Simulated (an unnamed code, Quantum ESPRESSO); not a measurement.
**Equation of state of rock salt NbN**

How stiff is rock salt NbN under hydrostatic load? Each row scales the relaxed cell evenly and relaxes the atoms. The symmetry of the cell is held, so distortions that would lower it, which this phase may prefer, aren't tested. The phase is followed to these pressures whether or not it stays the stable one.

Calculated with the unnamed code, PBEsol, PAW files of the set soft_1, cutoff 600 eV, Fermi–Dirac smearing 0.05 eV, k-mesh 17×17×17, no spin polarisation, no spin-orbit coupling.

Reference cell, relaxed at zero pressure with PBEsol (Fm-3m): a = 3.0972 Å, b = 3.0972 Å, c = 3.0972 Å, α = 60.00°, β = 60.00°, γ = 60.00°.

```
atom       x       y       z
  Nb  0.0000  0.0000  0.0000
   N  0.5000  0.5000  0.5000
```

| V (Å³/atom) | V/V0 | P (GPa) | E − E0 (meV/atom) |
| --- | --- | --- | --- |
| 9.8743 | 0.9400 | 23.625 | 43.9 |
| 10.0844 | 0.9600 | 14.883 | 18.8 |
| 10.2945 | 0.9800 | 7.036 | 4.5 |
| 10.7147 | 1.0200 | −6.333 | 4.2 |
| 10.9248 | 1.0400 | −12.009 | 16.3 |

V0 = 10.5046 Å³ an atom, where the residual pressure P0 is −0.009 GPa. **Question.** Fit the Birch–Murnaghan law and give the pressure and the energy at V = 11.1349 Å³ an atom, a row left out above.

With the Eulerian strain f = ½[(V0/V)^(2/3) − 1] and F = (P − P0)/[3f(1 + 2f)^(5/2)], the third-order law is the line F = B0 + (3/2) B0 (B′ − 4) f.

```csv
f,F (GPa)
0.02106,337.46
0.01379,336.18
0.00678,334.89
−0.00656,332.24
−0.01290,330.91
```

A straight line through the 5 rows: the means are 0.004434 for f and 334.34 for F, Σ(Δx)² = 0.0007908 and ΣΔxΔy = 0.1529, so the slope is 0.1529/0.0007908 = 193.38 and the intercept 334.34 − (193.38)(0.004434) = 333.48.

Hence B0 = 333.5 GPa and B′ = 4 + (193.4)/(1.5 × 333.5) = 4.39. For the withheld volume f = −0.01905, F = 329.79 GPa and P = −17.11 GPa, an extrapolation past the fitted rows. The run itself gives −17.10 GPa, so the estimate misses by 0.01 GPa, a rounding's worth.

Integrating the same law gives E − E0 = (9/2) B0 V0 f²[1 + (B′ − 4) f] + P0(V0 − V), with 1 GPa Å³ = 6.2415 meV: 35.5 meV an atom. The run itself gives 35.5 meV, so the estimate misses by 0.0 meV, a rounding's worth.

The same fit over all rows at other levels or in other programs gives B0 = 334 GPa with PBEsol (Quantum ESPRESSO, GBRV).

Wall times in the study that this comes from, which may hold more runs than are used here (PBEsol, NbN, 2 atoms, k-mesh 17×17×17), on shared hosts:

| program | run | cutoff | hardware | runs | wall time |
| --- | --- | --- | --- | --- | --- |
| unnamed code | cell relaxation | 600 eV | 4 threads of Intel Xeon Platinum 8375C at 2.90GHz (Ice Lake) | 1 | 4 s |
| unnamed code | relaxation of atoms | 600 eV | 4 threads of Intel Xeon Platinum 8375C at 2.90GHz (Ice Lake) | 7 | 1.2 to 1.3 s each |

[Logs are printed without paths, hosts, clocks, repeated set-up lines and the standing remarks that a program may print on its own settings, such as how far it seeks lower states.]

[This study's Quantum ESPRESSO runs used version 7.5.]
